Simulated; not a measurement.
# Simulated STM of Ti2NO2 MXene, 3 layers, AB, part 2 of 2

What would an STM show on Ti2NO2 MXene, 3 layers, AB at several biases?

Plane-wave DFT, LDA, built-in PAW (the session's first sound run).

So far. Step 2 (Relaxing the slab): The lattice constant a goes from 3.029 to 2.940 Å. Step 3 (Band densities for the images): Over the biases and setpoints the corrugation runs from 0.0099 to 0.28 Å.

## (4) The same run with other settings

A run with a changed input: it repeats the earlier run that gave the images with kpoints.mp_grid.grid from [24, 24, 1] to [6, 6, 1]; its output block differs too.

File input.yaml:

```yaml
crystal:
  lattice:
    - [2.9402275006, 0.0, 0.0]
    - [-1.4701137503, 2.5463117085, 0.0]
    - [0.0, 0.0, 35.5951799332]
  atoms:
    - { symbol: O, position: [0.3333333333, 0.6666666667, 0.2387963768] }
    - { symbol: Ti, position: [0.6666666667, 0.3333333333, 0.2650326511] }
    - { symbol: "N", position: [0.0, 0.0, 0.2999587063] }
    - { symbol: Ti, position: [0.3333333333, 0.6666666667, 0.3348855123] }
    - { symbol: O, position: [0.6666666667, 0.3333333333, 0.3611448915] }
    - { symbol: O, position: [0.6666666667, 0.3333333333, 0.4444886752] }
    - { symbol: Ti, position: [0.0, 0.0, 0.4707390439] }
    - { symbol: "N", position: [0.3333333333, 0.6666666667, 0.5056586216] }
    - { symbol: Ti, position: [0.6666666667, 0.3333333333, 0.5405820709] }
    - { symbol: O, position: [0.0, 0.0, 0.566849071] }
    - { symbol: O, position: [0.3333333333, 0.6666666667, 0.6388541012] }
    - { symbol: Ti, position: [0.6666666667, 0.3333333333, 0.6651245825] }
    - { symbol: "N", position: [0.0, 0.0, 0.7000498408] }
    - { symbol: Ti, position: [0.3333333333, 0.6666666667, 0.734971025] }
    - { symbol: O, position: [0.6666666667, 0.3333333333, 0.7612036232] }
kpoints:
  mp_grid: { grid: [6, 6, 1] }
hamiltonian:
  xc: lda
scf:
  occupations: { method: fermi_dirac, width: 0.05 }
  convergence: { dr2_threshold: 1.0e-09 }
  n_extra_bands: 24
efield:
  axis: 3
  dipole_correction: true
  ramp_position: 0.97
  ramp_width: 0.06
output:
  band_densities: [{ e_range: [-2.0, 0] }, { e_range: [0, 2.0] }]
  write_potential: true
  write_density: true
  volumetric_format: npy
```

Started as:

```sh
$ dft run input.yaml --threads 4 --pin off --max-ram 6144MiB --backend cpu --events-out ev --progress --plain --runs-dir out
```

Elapsed: 13 s, on 4 threads of Arm Neoverse N1, shared host; peak memory 0.77 GiB; 50 s of CPU time.

| quantity | this run | earlier run | difference |
| --- | --- | --- | --- |
| work function, upper face (eV) | 6.006 | 6.077 | -0.071 |
| decay constant at -2 V (Å⁻¹) | 1.400 | 1.492 | -0.092 |
| corrugation at -2 V, setpoint from 3 Å (Å) | 0.2249 | 0.2848 | -0.060 |
| decay constant at +2 V (Å⁻¹) | 1.231 | 1.236 | -0.0050 |
| corrugation at +2 V, setpoint from 3 Å (Å) | 0.1458 | 0.1453 | 4.2e-4 |

What moves beyond 0.01 in its unit (for the dipole 0.5 % and 5e-5 e·Å, for corrugations under 0.1 Å a tenth of their size): decay constant at -2 V (-0.0918 Å⁻¹), work function, upper face (-0.071 eV) and corrugation at -2 V, setpoint from 3 Å (-0.0599 Å).

The change shows in the results, which are not taken further.

## (5) Varying the input: basis.xc_grid = 3

Another changed input: it repeats the earlier run that gave the images with basis.xc_grid to 3; its output block differs too.

input.yaml: that of step 4 with these lines changed.

```diff
@@ -22,3 +22,3 @@
 kpoints:
-  mp_grid: { grid: [6, 6, 1] }
+  mp_grid: { grid: [24, 24, 1] }
 hamiltonian:
@@ -39 +39,3 @@
   volumetric_format: npy
+basis:
+  xc_grid: 3
```

It took 1.9 min on 4 threads; peak memory 1.8 GiB; 7.5 min of CPU time.

Numbers from this step:

```
energy at zero smearing : -19178.0452 eV
dipole along the normal : 6.30e-5 e·Å
decay constant at +2 V  : 1.237 Å⁻¹
```

Tip height over the top atom over a1 and a2. Constant current at the density 4.268e-06 e/Å^3, sample bias -2 V.

Values in Å, 12 rows by 16 columns, each cell a mean:
```
3.00 3.00 2.99 2.98 2.97 2.96 2.95 2.95 2.95 2.96 2.96 2.97 2.98 2.99 3.00 3.00
3.00 2.98 2.97 2.94 2.92 2.91 2.90 2.89 2.90 2.92 2.94 2.96 2.98 2.99 3.00 3.01
2.99 2.97 2.94 2.91 2.88 2.86 2.85 2.85 2.88 2.91 2.94 2.97 2.99 3.01 3.01 3.01
2.99 2.96 2.92 2.88 2.84 2.82 2.83 2.85 2.89 2.93 2.97 3.00 3.03 3.03 3.03 3.02
2.99 2.95 2.91 2.87 2.84 2.83 2.85 2.89 2.94 2.98 3.01 3.04 3.06 3.06 3.05 3.03
2.99 2.95 2.91 2.88 2.86 2.87 2.90 2.94 2.99 3.03 3.06 3.07 3.08 3.08 3.06 3.03
2.99 2.96 2.92 2.91 2.91 2.93 2.97 3.00 3.04 3.07 3.09 3.10 3.10 3.08 3.06 3.03
2.99 2.96 2.95 2.94 2.96 2.98 3.01 3.04 3.07 3.09 3.10 3.11 3.10 3.08 3.06 3.03
2.99 2.98 2.97 2.97 2.99 3.02 3.04 3.07 3.09 3.10 3.10 3.10 3.09 3.07 3.05 3.02
3.00 2.99 2.99 3.00 3.02 3.03 3.05 3.07 3.08 3.08 3.08 3.08 3.06 3.05 3.03 3.01
3.00 3.00 3.00 3.01 3.02 3.03 3.04 3.05 3.05 3.05 3.05 3.04 3.03 3.02 3.01 3.01
3.00 3.00 3.00 3.00 3.00 3.01 3.01 3.01 3.01 3.01 3.01 3.01 3.00 3.00 3.00 3.00
```
Columns: a1 from 0 to 0.95; rows upwards: a2 from 0 to 0.95.

Tip height over the top atom over a1 and a2. Constant current at the density 2.514e-05 e/Å^3, sample bias +2 V.

Values in Å, 12 rows by 16 columns, each cell a mean:
```
2.94 2.94 2.95 2.96 2.98 2.99 3.00 3.00 3.00 2.99 2.99 2.97 2.96 2.95 2.94 2.93
2.95 2.95 2.96 2.97 2.98 2.98 2.99 2.99 2.98 2.98 2.97 2.97 2.96 2.95 2.95 2.95
2.97 2.97 2.97 2.97 2.98 2.98 2.98 2.98 2.98 2.97 2.97 2.97 2.97 2.97 2.97 2.97
2.99 2.99 2.98 2.98 2.98 2.98 2.98 2.98 2.98 2.99 2.99 3.00 3.00 3.00 3.00 3.00
3.01 3.00 2.99 2.98 2.98 2.98 2.98 2.99 3.00 3.01 3.02 3.02 3.03 3.03 3.03 3.02
3.01 3.00 2.99 2.98 2.98 2.98 2.99 3.00 3.02 3.03 3.04 3.05 3.05 3.05 3.04 3.03
3.01 2.99 2.98 2.97 2.98 2.99 3.00 3.02 3.04 3.05 3.06 3.07 3.07 3.06 3.05 3.03
3.00 2.98 2.97 2.97 2.98 2.99 3.01 3.03 3.05 3.07 3.07 3.08 3.07 3.06 3.04 3.02
2.98 2.97 2.96 2.96 2.98 3.00 3.02 3.04 3.06 3.07 3.07 3.07 3.06 3.04 3.02 3.00
2.96 2.95 2.95 2.96 2.98 3.00 3.02 3.04 3.06 3.06 3.06 3.05 3.04 3.02 3.00 2.97
2.94 2.94 2.94 2.96 2.98 3.00 3.02 3.03 3.04 3.04 3.04 3.03 3.01 2.99 2.97 2.95
2.93 2.93 2.94 2.96 2.98 3.00 3.01 3.02 3.02 3.02 3.01 3.00 2.98 2.96 2.95 2.94
```
Columns: a1 from 0 to 0.95; rows upwards: a2 from 0 to 0.95.

```
                                  quantity  this run  earlier run  difference
            work function, upper face (eV)     6.077        6.077      1.0e-4
              decay constant at -2 V (Å⁻¹)     1.492        1.492      4.1e-4
corrugation at -2 V, setpoint from 3 Å (Å)    0.2857       0.2848      9.2e-4
              decay constant at +2 V (Å⁻¹)     1.237        1.236      0.0011
corrugation at +2 V, setpoint from 3 Å (Å)    0.1474       0.1453      0.0021
```

Nothing in the table moves by 0.01 in its unit.

## (6) Results

```yaml
work_function: 6.08 eV
filled_states_sample_bias_minus_1p2_v_setpoint_the_mean_density_at_3_a: corrugation 0.28 Å, highest over O
filled_states_sample_bias_minus_1p2_v_setpoint_the_mean_density_at_5_a: corrugation 0.071 Å, highest over O
filled_states_sample_bias_minus_2_v_setpoint_the_mean_density_at_3_a: corrugation 0.28 Å, highest over O
filled_states_sample_bias_minus_2_v_setpoint_the_mean_density_at_5_a: corrugation 0.071 Å, highest over O
filled_states_sample_bias_minus_2p8_v_setpoint_the_mean_density_at_3_a: corrugation 0.20 Å, highest over O
filled_states_sample_bias_minus_2p8_v_setpoint_the_mean_density_at_5_a: corrugation 0.044 Å, highest over O
empty_states_sample_bias_plus_1p2_v_setpoint_the_mean_density_at_3_a: corrugation 0.090 Å, highest over O
empty_states_sample_bias_plus_1p2_v_setpoint_the_mean_density_at_5_a: corrugation 0.0099 Å, too flat to name a site
empty_states_sample_bias_plus_2_v_setpoint_the_mean_density_at_3_a: corrugation 0.15 Å, highest over O
empty_states_sample_bias_plus_2_v_setpoint_the_mean_density_at_5_a: corrugation 0.018 Å, highest over O
empty_states_sample_bias_plus_2p8_v_setpoint_the_mean_density_at_3_a: corrugation 0.18 Å, highest over O
empty_states_sample_bias_plus_2p8_v_setpoint_the_mean_density_at_5_a: corrugation 0.025 Å, highest over O
```

**Reading.** The bright spots lie over O in the filled states and over O in the empty states, with corrugations from 0.0099 to 0.28 Å. Between 3 and 5 Å the density falls as exp(−2κz) with κ from 1.20 to 1.51 Å⁻¹, so the current drops by a factor of 11 to 20 per ångström. The Tersoff-Hamann model takes an s-wave tip and leaves out forces between tip and sample. The first relaxation ran with spin and lost its moment, and the later runs have none; other magnetic states were not tried. The MXene's terminations sit over the metal atoms of its far layer; the site over carbon or nitrogen, which some compounds prefer, was not run.

[Logs are printed without paths, hosts, clocks, repeated set-up lines and the standing remarks that a program may print on its own settings, such as how far it seeks lower states.]

[Hosts, paths, dates, database ids (printed as entryN), source tags and the programs' standing remarks are cut or masked in the printed files.]
